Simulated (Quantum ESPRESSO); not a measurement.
# 1T-SnS2, 2 layers, AA stacking: a series in biaxial strain, part 6 of 7

What law, if any, do the results for 1T-SnS2, 2 layers, AA stacking follow against biaxial strain?

Quantum ESPRESSO 7.5; plane-wave DFT, PBE, GBRV ultrasoft pseudopotentials.

So far. Step 6 (Bands along a path, -4 %): Along this path the valence top lies near Γ and the conduction bottom at M. Step 7 (Relaxation with pw.x, -3 %): The relaxation lowers the energy by 6 meV an atom.

## Step 9: Relaxation with pw.x, 3 %

Level of this step: plane-wave DFT, PBE-D3(BJ), GBRV ultrasoft pseudopotentials (Quantum ESPRESSO 7.5).

m7.relax.in

```
&control
  prefix = 'm7.relax'
  outdir = './out'
  pseudo_dir = './pseudo'
  nstep = 40
  forc_conv_thr = 0.0003
  calculation = 'relax'
  tstress = .true.
/
&system
  ibrav = 0
  nat = 6
  ntyp = 2
  ecutwfc = 50
  ecutrho = 250
  vdw_corr = 'grimme-d3'
  dftd3_version = 4
  occupations = 'smearing'
  smearing = 'fd'
  degauss = 0.002
/
&electrons
  conv_thr = 1e-09
  mixing_beta = 0.4
  electron_maxstep = 120
  mixing_mode = 'plain'
/
&ions
/
ATOMIC_SPECIES
  S   32.0600  s_pbe_v1.4.uspp.F.UPF
  Sn  118.7100  sn_pbe_v1.4.uspp.F.UPF
CELL_PARAMETERS angstrom
  3.75760011247000 0.00000000000000 0.00000000000000
  -1.87880005572000 3.25417715385000 0.00000000000000
  0.00000000000000 0.00000000000000 21.83033368500000
ATOMIC_POSITIONS crystal
  S   0.666666666700 0.333333333300 0.296973409800
  Sn  0.000000000000 0.000000000000 0.365203744000
  S   0.333333333300 0.666666666700 0.433327307300
  S   0.666666666700 0.333333333300 0.566672692700
  Sn  0.000000000000 0.000000000000 0.634796256000
  S   0.333333333300 0.666666666700 0.703026590200
K_POINTS automatic
  12 12 1 0 0 0
```

Started as:

```console
$ OMP_NUM_THREADS=1 mpirun -n 4 pw.x -nk 4 -in m7.relax.in > m7.relax.out
```

What it wrote:

```text
[banner, memory and clock lines left out]
Program PWSCF v.7.5 starts
[...]
Message from routine setup:
[...]
number of electrons       =        52.00
     number of Kohn-Sham states=           31
     kinetic-energy cutoff     =      50.0000  Ry
     charge density cutoff     =     250.0000  Ry
[...]
number of k points=    19  Fermi-Dirac smearing, width (Ry)=  0.0020
[...]
Dense  grid:   120129 G-vectors     FFT dimensions: (  36,  36, 216)
[...]
negative rho (up, down):  1.319E-04 0.000E+00
     Starting wfcs are   34 randomized atomic wfcs
[...]
negative rho (up, down):  2.120E-05 0.000E+00
[...]
estimated scf accuracy    <       1.12216585 Ry
[...]
negative rho (up, down):  6.613E-05 0.000E+00
[...]
estimated scf accuracy    <       0.16049674 Ry
[...]
negative rho (up, down):  1.332E-04 0.000E+00
[...]
estimated scf accuracy    <       0.02116326 Ry
[...]
negative rho (up, down):  1.555E-04 0.000E+00
[...]
estimated scf accuracy    <       0.02073308 Ry
[...]
negative rho (up, down):  2.052E-04 0.000E+00
[...]
estimated scf accuracy    <       0.00396801 Ry
[...]
negative rho (up, down):  2.204E-04 0.000E+00
[...]
estimated scf accuracy    <       0.00298407 Ry
[...]
negative rho (up, down):  2.291E-04 0.000E+00
[...]
estimated scf accuracy    <       0.00012108 Ry
[...]
negative rho (up, down):  2.312E-04 0.000E+00
[...]
estimated scf accuracy    <       0.00009931 Ry
[...]
negative rho (up, down):  2.321E-04 0.000E+00
[...]
estimated scf accuracy    <       0.00002061 Ry
[...]
negative rho (up, down):  2.325E-04 0.000E+00
[...]
estimated scf accuracy    <       0.00000079 Ry
[...]
negative rho (up, down):  2.328E-04 0.000E+00
[...]
estimated scf accuracy    <       0.00000023 Ry
[...]
negative rho (up, down):  2.331E-04 0.000E+00
[...]
estimated scf accuracy    <       0.00000001 Ry
[...]
negative rho (up, down):  2.332E-04 0.000E+00
[...]
estimated scf accuracy    <       0.00000003 Ry
[...]
negative rho (up, down):  2.334E-04 0.000E+00
[...]
the Fermi energy is     0.5548 ev
!    total energy              =    -415.15473749 Ry
     estimated scf accuracy    <          3.1E-10 Ry
     smearing contrib. (-TS)   =      -0.00000000 Ry
     internal energy E=F+TS    =    -415.15473749 Ry
[...]
one-electron contribution =   -1511.01661707 Ry
     hartree contribution      =     773.36750250 Ry
     xc contribution           =    -119.73038089 Ry
     ewald contribution        =     442.33702601 Ry
[...]
convergence has been achieved in  14 iterations
     negative rho (up, down):  2.334E-04 0.000E+00
[...]
Total force =     0.027063     Total SCF correction =     0.000053
[...]
negative rho (up, down):  2.334E-04 0.000E+00
[...]
negative rho (up, down):  2.345E-04 0.000E+00
[...]
negative rho (up, down):  2.343E-04 0.000E+00
[...]
estimated scf accuracy    <       0.00001670 Ry
[...]
negative rho (up, down):  2.342E-04 0.000E+00
[...]
estimated scf accuracy    <       0.00000730 Ry
[...]
negative rho (up, down):  2.342E-04 0.000E+00
[...]
estimated scf accuracy    <       0.00000886 Ry
[...]
negative rho (up, down):  2.341E-04 0.000E+00
[...]
estimated scf accuracy    <       0.00000022 Ry
[...]
negative rho (up, down):  2.341E-04 0.000E+00
[...]
estimated scf accuracy    <       0.00000009 Ry
[...]
negative rho (up, down):  2.341E-04 0.000E+00
[...]
estimated scf accuracy    <       0.00000001 Ry
[...]
negative rho (up, down):  2.341E-04 0.000E+00
[...]
estimated scf accuracy    <          1.4E-09 Ry
[...]
negative rho (up, down):  2.341E-04 0.000E+00
[...]
the Fermi energy is     0.5853 ev
!    total energy              =    -415.15539945 Ry
     estimated scf accuracy    <          1.0E-10 Ry
     smearing contrib. (-TS)   =      -0.00000000 Ry
     internal energy E=F+TS    =    -415.15539945 Ry
[...]
one-electron contribution =   -1513.15382187 Ry
     hartree contribution      =     774.43192546 Ry
     xc contribution           =    -119.74386971 Ry
     ewald contribution        =     443.42270877 Ry
[...]
convergence has been achieved in   8 iterations
     negative rho (up, down):  2.341E-04 0.000E+00
[...]
Total force =     0.021835     Total SCF correction =     0.000047
[...]
negative rho (up, down):  2.341E-04 0.000E+00
[...]
WARNING: bfgs curvature condition failed, Theta= 0.992
[...]
negative rho (up, down):  2.353E-04 0.000E+00
[...]
negative rho (up, down):  2.351E-04 0.000E+00
[...]
estimated scf accuracy    <       0.00002061 Ry
[...]
negative rho (up, down):  2.350E-04 0.000E+00
[...]
estimated scf accuracy    <       0.00001208 Ry
[...]
negative rho (up, down):  2.350E-04 0.000E+00
[...]
estimated scf accuracy    <       0.00000870 Ry
[...]
negative rho (up, down):  2.349E-04 0.000E+00
[...]
estimated scf accuracy    <       0.00000028 Ry
[...]
negative rho (up, down):  2.349E-04 0.000E+00
[...]
estimated scf accuracy    <       0.00000011 Ry
[...]
negative rho (up, down):  2.349E-04 0.000E+00
[...]
estimated scf accuracy    <       0.00000002 Ry
[...]
negative rho (up, down):  2.349E-04 0.000E+00
[...]
estimated scf accuracy    <          2.2E-09 Ry
[...]
negative rho (up, down):  2.349E-04 0.000E+00
[...]
estimated scf accuracy    <          3.2E-10 Ry
[...]
negative rho (up, down):  2.349E-04 0.000E+00
[...]
the Fermi energy is     0.6185 ev
!    total energy              =    -415.15596076 Ry
     estimated scf accuracy    <          1.5E-11 Ry
     smearing contrib. (-TS)   =      -0.00000000 Ry
     internal energy E=F+TS    =    -415.15596076 Ry
[...]
one-electron contribution =   -1515.55878239 Ry
     hartree contribution      =     775.62939068 Ry
     xc contribution           =    -119.75870366 Ry
     ewald contribution        =     444.64455928 Ry
[...]
convergence has been achieved in   9 iterations
     negative rho (up, down):  2.349E-04 0.000E+00
[...]
Total force =     0.016061     Total SCF correction =     0.000023
[...]
negative rho (up, down):  2.349E-04 0.000E+00
[...]
negative rho (up, down):  2.367E-04 0.000E+00
[...]
negative rho (up, down):  2.364E-04 0.000E+00
[...]
estimated scf accuracy    <       0.00005133 Ry
[...]
negative rho (up, down):  2.363E-04 0.000E+00
[...]
negative rho (up, down):  2.376E-04 0.000E+00
[...]
negative rho (up, down):  2.374E-04 0.000E+00
[...]
estimated scf accuracy    <       0.00004705 Ry
[...]
negative rho (up, down):  2.373E-04 0.000E+00
[...]
estimated scf accuracy    <       0.00007789 Ry
[...]
negative rho (up, down):  2.372E-04 0.000E+00
[...]
estimated scf accuracy    <       0.00000542 Ry
[...]
negative rho (up, down):  2.372E-04 0.000E+00
[...]
estimated scf accuracy    <       0.00000102 Ry
[...]
negative rho (up, down):  2.371E-04 0.000E+00
[...]
estimated scf accuracy    <       0.00000005 Ry
[...]
negative rho (up, down):  2.371E-04 0.000E+00
[...]
estimated scf accuracy    <       0.00000001 Ry
[...]
negative rho (up, down):  2.371E-04 0.000E+00
[...]
estimated scf accuracy    <          1.3E-09 Ry
[...]
negative rho (up, down):  2.371E-04 0.000E+00
[...]
estimated scf accuracy    <          1.3E-10 Ry
[...]
negative rho (up, down):  2.371E-04 0.000E+00
[...]
the Fermi energy is     0.7099 ev
!    total energy              =    -415.15661873 Ry
     estimated scf accuracy    <          6.3E-12 Ry
     smearing contrib. (-TS)   =      -0.00000000 Ry
     internal energy E=F+TS    =    -415.15661873 Ry
[...]
one-electron contribution =   -1522.69279671 Ry
     hartree contribution      =     779.18206958 Ry
     xc contribution           =    -119.80001272 Ry
     ewald contribution        =     448.26678764 Ry
[...]
convergence has been achieved in   9 iterations
     negative rho (up, down):  2.371E-04 0.000E+00
[...]
Total force =     0.001518     Total SCF correction =     0.000010
[...]
negative rho (up, down):  2.371E-04 0.000E+00
[...]
negative rho (up, down):  2.372E-04 0.000E+00
[...]
negative rho (up, down):  2.372E-04 0.000E+00
[...]
estimated scf accuracy    <       0.00000185 Ry
[...]
negative rho (up, down):  2.371E-04 0.000E+00
[...]
estimated scf accuracy    <       0.00000834 Ry
[...]
negative rho (up, down):  2.371E-04 0.000E+00
[...]
estimated scf accuracy    <       0.00000004 Ry
[...]
negative rho (up, down):  2.371E-04 0.000E+00
[...]
estimated scf accuracy    <       0.00000006 Ry
[...]
negative rho (up, down):  2.371E-04 0.000E+00
[...]
estimated scf accuracy    <          8.2E-09 Ry
[...]
negative rho (up, down):  2.371E-04 0.000E+00
[...]
estimated scf accuracy    <          2.9E-09 Ry
[...]
negative rho (up, down):  2.371E-04 0.000E+00
[...]
estimated scf accuracy    <          5.5E-10 Ry
[...]
negative rho (up, down):  2.371E-04 0.000E+00
[...]
estimated scf accuracy    <          5.1E-10 Ry
[...]
negative rho (up, down):  2.371E-04 0.000E+00
[...]
estimated scf accuracy    <          1.6E-10 Ry
[...]
negative rho (up, down):  2.371E-04 0.000E+00
[...]
estimated scf accuracy    <          5.2E-11 Ry
[...]
negative rho (up, down):  2.371E-04 0.000E+00
[...]
the Fermi energy is     0.7099 ev
!    total energy              =    -415.15662100 Ry
     estimated scf accuracy    <          1.1E-11 Ry
     smearing contrib. (-TS)   =      -0.00000000 Ry
     internal energy E=F+TS    =    -415.15662100 Ry
[...]
one-electron contribution =   -1522.90968588 Ry
     hartree contribution      =     779.29046454 Ry
     xc contribution           =    -119.79997417 Ry
     ewald contribution        =     448.37524802 Ry
[...]
convergence has been achieved in  11 iterations
     negative rho (up, down):  2.371E-04 0.000E+00
[...]
Total force =     0.001497     Total SCF correction =     0.000016
[...]
negative rho (up, down):  2.371E-04 0.000E+00
[...]
WARNING: bfgs curvature condition failed, Theta= 0.811
[...]
negative rho (up, down):  2.372E-04 0.000E+00
[...]
negative rho (up, down):  2.371E-04 0.000E+00
[...]
estimated scf accuracy    <       0.00000222 Ry
[...]
negative rho (up, down):  2.371E-04 0.000E+00
[...]
estimated scf accuracy    <       0.00001012 Ry
[...]
negative rho (up, down):  2.371E-04 0.000E+00
[...]
estimated scf accuracy    <       0.00000005 Ry
[...]
negative rho (up, down):  2.370E-04 0.000E+00
[...]
estimated scf accuracy    <       0.00000007 Ry
[...]
negative rho (up, down):  2.370E-04 0.000E+00
[...]
estimated scf accuracy    <          9.9E-09 Ry
[...]
negative rho (up, down):  2.370E-04 0.000E+00
[...]
estimated scf accuracy    <          3.4E-09 Ry
[...]
negative rho (up, down):  2.370E-04 0.000E+00
[...]
estimated scf accuracy    <          5.4E-10 Ry
[...]
negative rho (up, down):  2.370E-04 0.000E+00
[...]
estimated scf accuracy    <          5.7E-10 Ry
[...]
negative rho (up, down):  2.370E-04 0.000E+00
[...]
estimated scf accuracy    <          1.8E-10 Ry
[...]
negative rho (up, down):  2.370E-04 0.000E+00
[...]
estimated scf accuracy    <          2.8E-11 Ry
[...]
negative rho (up, down):  2.370E-04 0.000E+00
[...]
estimated scf accuracy    <          1.3E-11 Ry
[...]
negative rho (up, down):  2.370E-04 0.000E+00
[...]
negative rho (up, down):  2.355E-04 0.000E+00
[...]
estimated scf accuracy    <          1.4E-09 Ry
[...]
negative rho (up, down):  2.355E-04 0.000E+00
[...]
estimated scf accuracy    <          2.6E-09 Ry
[...]
negative rho (up, down):  2.355E-04 0.000E+00
[...]
estimated scf accuracy    <          3.0E-11 Ry
[...]
negative rho (up, down):  2.355E-04 0.000E+00
[...]
estimated scf accuracy    <          1.7E-11 Ry
[...]
negative rho (up, down):  2.355E-04 0.000E+00
[...]
estimated scf accuracy    <          1.3E-11 Ry
[...]
negative rho (up, down):  2.355E-04 0.000E+00
[...]
the Fermi energy is     0.7133 ev
!    total energy              =    -415.15667378 Ry
     estimated scf accuracy    <          2.1E-13 Ry
     smearing contrib. (-TS)   =      -0.00000000 Ry
     internal energy E=F+TS    =    -415.15667378 Ry
[...]
one-electron contribution =   -1528.32534171 Ry
     hartree contribution      =     781.99758667 Ry
     xc contribution           =    -119.80061043 Ry
     ewald contribution        =     451.08454343 Ry
[...]
convergence has been achieved in  14 iterations
     negative rho (up, down):  2.355E-04 0.000E+00
[...]
Total force =     0.001419     Total SCF correction =     0.000002
[...]
negative rho (up, down):  2.355E-04 0.000E+00
[...]
negative rho (up, down):  2.357E-04 0.000E+00
[...]
negative rho (up, down):  2.353E-04 0.000E+00
[...]
estimated scf accuracy    <       0.00029055 Ry
[...]
negative rho (up, down):  2.348E-04 0.000E+00
[...]
estimated scf accuracy    <       0.00124301 Ry
[...]
negative rho (up, down):  2.346E-04 0.000E+00
[...]
estimated scf accuracy    <       0.00000424 Ry
[...]
negative rho (up, down):  2.345E-04 0.000E+00
[...]
estimated scf accuracy    <       0.00001378 Ry
[...]
negative rho (up, down):  2.344E-04 0.000E+00
[...]
estimated scf accuracy    <       0.00000211 Ry
[...]
negative rho (up, down):  2.344E-04 0.000E+00
[...]
estimated scf accuracy    <       0.00000007 Ry
[...]
negative rho (up, down):  2.344E-04 0.000E+00
[...]
estimated scf accuracy    <       0.00000003 Ry
[...]
negative rho (up, down):  2.343E-04 0.000E+00
[...]
estimated scf accuracy    <       0.00000002 Ry
[...]
negative rho (up, down):  2.343E-04 0.000E+00
[...]
estimated scf accuracy    <          4.6E-09 Ry
[...]
negative rho (up, down):  2.343E-04 0.000E+00
[...]
estimated scf accuracy    <          9.7E-10 Ry
[...]
negative rho (up, down):  2.343E-04 0.000E+00
[...]
estimated scf accuracy    <          3.0E-10 Ry
[...]
negative rho (up, down):  2.343E-04 0.000E+00
[...]
estimated scf accuracy    <          2.0E-11 Ry
[...]
negative rho (up, down):  2.343E-04 0.000E+00
[...]
```

Elapsed: 16 min, on 4 MPI ranks of Arm Neoverse V1, shared host; peak memory 1 GiB; 62 min of CPU time.

Step by step:

| step | energy less that of the first step (eV) | largest force (eV/Å) |
| --- | --- | --- |
| 1 | 0.0000 | 0.3635 |
| 2 | -0.0090 | 0.2947 |
| 3 | -0.0166 | 0.2194 |
| 4 | -0.0237 | 0.1079 |
| 5 | -0.0256 | 0.0176 |
| 6 | -0.0256 | 0.0175 |
| 7 | -0.0257 | 0.0175 |
| 8 | -0.0257 | 0.0176 |
| 9 | -0.0258 | 0.0177 |
| 10 | -0.0259 | 0.0177 |
| 11 | -0.0261 | 0.0177 |
| 12 | -0.0263 | 0.0175 |
| 13 | -0.0267 | 0.0170 |
| 14 | -0.0273 | 0.0162 |
| 15 | -0.0280 | 0.0147 |
| 16 | -0.0289 | 0.0119 |
| 17 | -0.0299 | 0.0083 |
| 18 | -0.0303 | 0.0030 |

The atoms that moved most (Å):

| atom | dx | dy | dz | length |
| --- | --- | --- | --- | --- |
| S6 | 0.000 | 0.000 | -0.134 | 0.134 |
| S1 | 0.000 | 0.000 | 0.134 | 0.134 |
| Sn5 | 0.000 | 0.000 | -0.096 | 0.096 |
| Sn2 | 0.000 | 0.000 | 0.096 | 0.096 |
| S3 | 0.000 | 0.000 | 0.058 | 0.058 |
| S4 | 0.000 | 0.000 | -0.058 | 0.058 |

The relaxation lowers the energy by 5 meV an atom.

Numbers from this step:

| Item | Value |
| --- | --- |
| free energy | -5648.4983 eV |
| Fermi energy | 0.761 eV |

## Step 10: Ground state, 3 %

Level of this step: plane-wave DFT, PBE, GBRV ultrasoft pseudopotentials (Quantum ESPRESSO 7.5).

m7.scf.in

```
&control
  prefix = 'm7.scf'
  outdir = './out'
  pseudo_dir = './pseudo'
  calculation = 'scf'
  tprnfor = .true.
/
&system
  ibrav = 0
  nat = 6
  ntyp = 2
  ecutwfc = 40
  ecutrho = 200
  occupations = 'smearing'
  smearing = 'fd'
  degauss = 0.002
  nbnd = 30
/
&electrons
  conv_thr = 1e-09
  mixing_beta = 0.4
  electron_maxstep = 120
  mixing_mode = 'plain'
/
ATOMIC_SPECIES
  S   32.0600  s_pbe_v1.4.uspp.F.UPF
  Sn  118.7100  sn_pbe_v1.4.uspp.F.UPF
CELL_PARAMETERS angstrom
  3.75760011247000 0.00000000000000 0.00000000000000
  -1.87880005572000 3.25417715385000 0.00000000000000
  0.00000000000000 0.00000000000000 21.83033368500000
ATOMIC_POSITIONS crystal
  S   0.666666666700 0.333333333300 0.303122945100
  Sn  0.000000000000 0.000000000000 0.369614463300
  S   0.333333333300 0.666666666700 0.435986350100
  S   0.666666666700 0.333333333300 0.564013649900
  Sn  0.000000000000 0.000000000000 0.630385536700
  S   0.333333333300 0.666666666700 0.696877054900
K_POINTS automatic
  12 12 1 0 0 0
```

Started as:

```console
$ OMP_NUM_THREADS=1 mpirun -n 4 pw.x -nk 4 -in m7.scf.in > m7.scf.out
```

What it wrote:

```text
[banner, memory and clock lines left out]
Program PWSCF v.7.5 starts
[...]
Message from routine setup:
[...]
number of electrons       =        52.00
     number of Kohn-Sham states=           30
     kinetic-energy cutoff     =      40.0000  Ry
     charge density cutoff     =     200.0000  Ry
[...]
number of k points=    19  Fermi-Dirac smearing, width (Ry)=  0.0020
[...]
Dense  grid:    85877 G-vectors     FFT dimensions: (  32,  32, 192)
[...]
negative rho (up, down):  1.525E-04 0.000E+00
     Starting wfcs are   34 randomized atomic wfcs
[...]
negative rho (up, down):  4.226E-07 0.000E+00
[...]
estimated scf accuracy    <       1.14506409 Ry
[...]
negative rho (up, down):  2.210E-08 0.000E+00
[...]
estimated scf accuracy    <       0.15140217 Ry
[...]
negative rho (up, down):  5.370E-08 0.000E+00
[...]
estimated scf accuracy    <       0.02205889 Ry
[...]
negative rho (up, down):  2.168E-07 0.000E+00
[...]
estimated scf accuracy    <       0.02108089 Ry
[...]
negative rho (up, down):  1.624E-05 0.000E+00
[...]
estimated scf accuracy    <       0.00332717 Ry
[...]
negative rho (up, down):  2.369E-05 0.000E+00
[...]
estimated scf accuracy    <       0.00364379 Ry
[...]
negative rho (up, down):  3.041E-05 0.000E+00
[...]
estimated scf accuracy    <       0.00014230 Ry
[...]
negative rho (up, down):  3.205E-05 0.000E+00
[...]
estimated scf accuracy    <       0.00013998 Ry
[...]
negative rho (up, down):  3.301E-05 0.000E+00
[...]
estimated scf accuracy    <       0.00002369 Ry
[...]
negative rho (up, down):  3.362E-05 0.000E+00
[...]
estimated scf accuracy    <       0.00000194 Ry
[...]
negative rho (up, down):  3.398E-05 0.000E+00
[...]
estimated scf accuracy    <       0.00000053 Ry
[...]
negative rho (up, down):  3.426E-05 0.000E+00
[...]
estimated scf accuracy    <          7.8E-09 Ry
[...]
negative rho (up, down):  3.441E-05 0.000E+00
[...]
estimated scf accuracy    <       0.00000007 Ry
[...]
negative rho (up, down):  3.449E-05 0.000E+00
[...]
estimated scf accuracy    <          4.5E-09 Ry
[...]
negative rho (up, down):  3.461E-05 0.000E+00
[...]
the Fermi energy is     0.6548 ev
!    total energy              =    -415.02926712 Ry
     estimated scf accuracy    <          2.7E-11 Ry
     smearing contrib. (-TS)   =      -0.00000000 Ry
     internal energy E=F+TS    =    -415.02926712 Ry
[...]
one-electron contribution =   -1588.02503124 Ry
     hartree contribution      =     811.85722793 Ry
     xc contribution           =    -119.81384358 Ry
     ewald contribution        =     480.95237976 Ry
     convergence has been achieved in  15 iterations
     negative rho (up, down):  3.461E-05 0.000E+00
[...]
Total force =     0.005722     Total SCF correction =     0.000024
[...]
```

Wall time 48 s (4 MPI ranks); peak memory 0.65 GiB; 3.2 min of CPU time.

Read from the output:

```
free energy                          : -5646.7608 eV
Fermi energy                         : 0.6548 eV
valence top, on the run's zero       : -0.004112 eV
conduction bottom, on the run's zero : 1.434 eV
gap by band count                    : 1.438 eV
```

[end of part 6 of 7]

[Logs are printed without paths, hosts, clocks, repeated set-up lines and the standing remarks that a program may print on its own settings, such as how far it seeks lower states.]

[Hosts, paths, dates, database ids (printed as entryN), source tags and the programs' standing remarks are cut or masked in the printed files.]

[Maps of the electrostatic potential energy from the unnamed code leave out the sawtooth potential of an applied field or a dipole correction, so their vacuum need not be flat; planar profiles and work functions include it.]
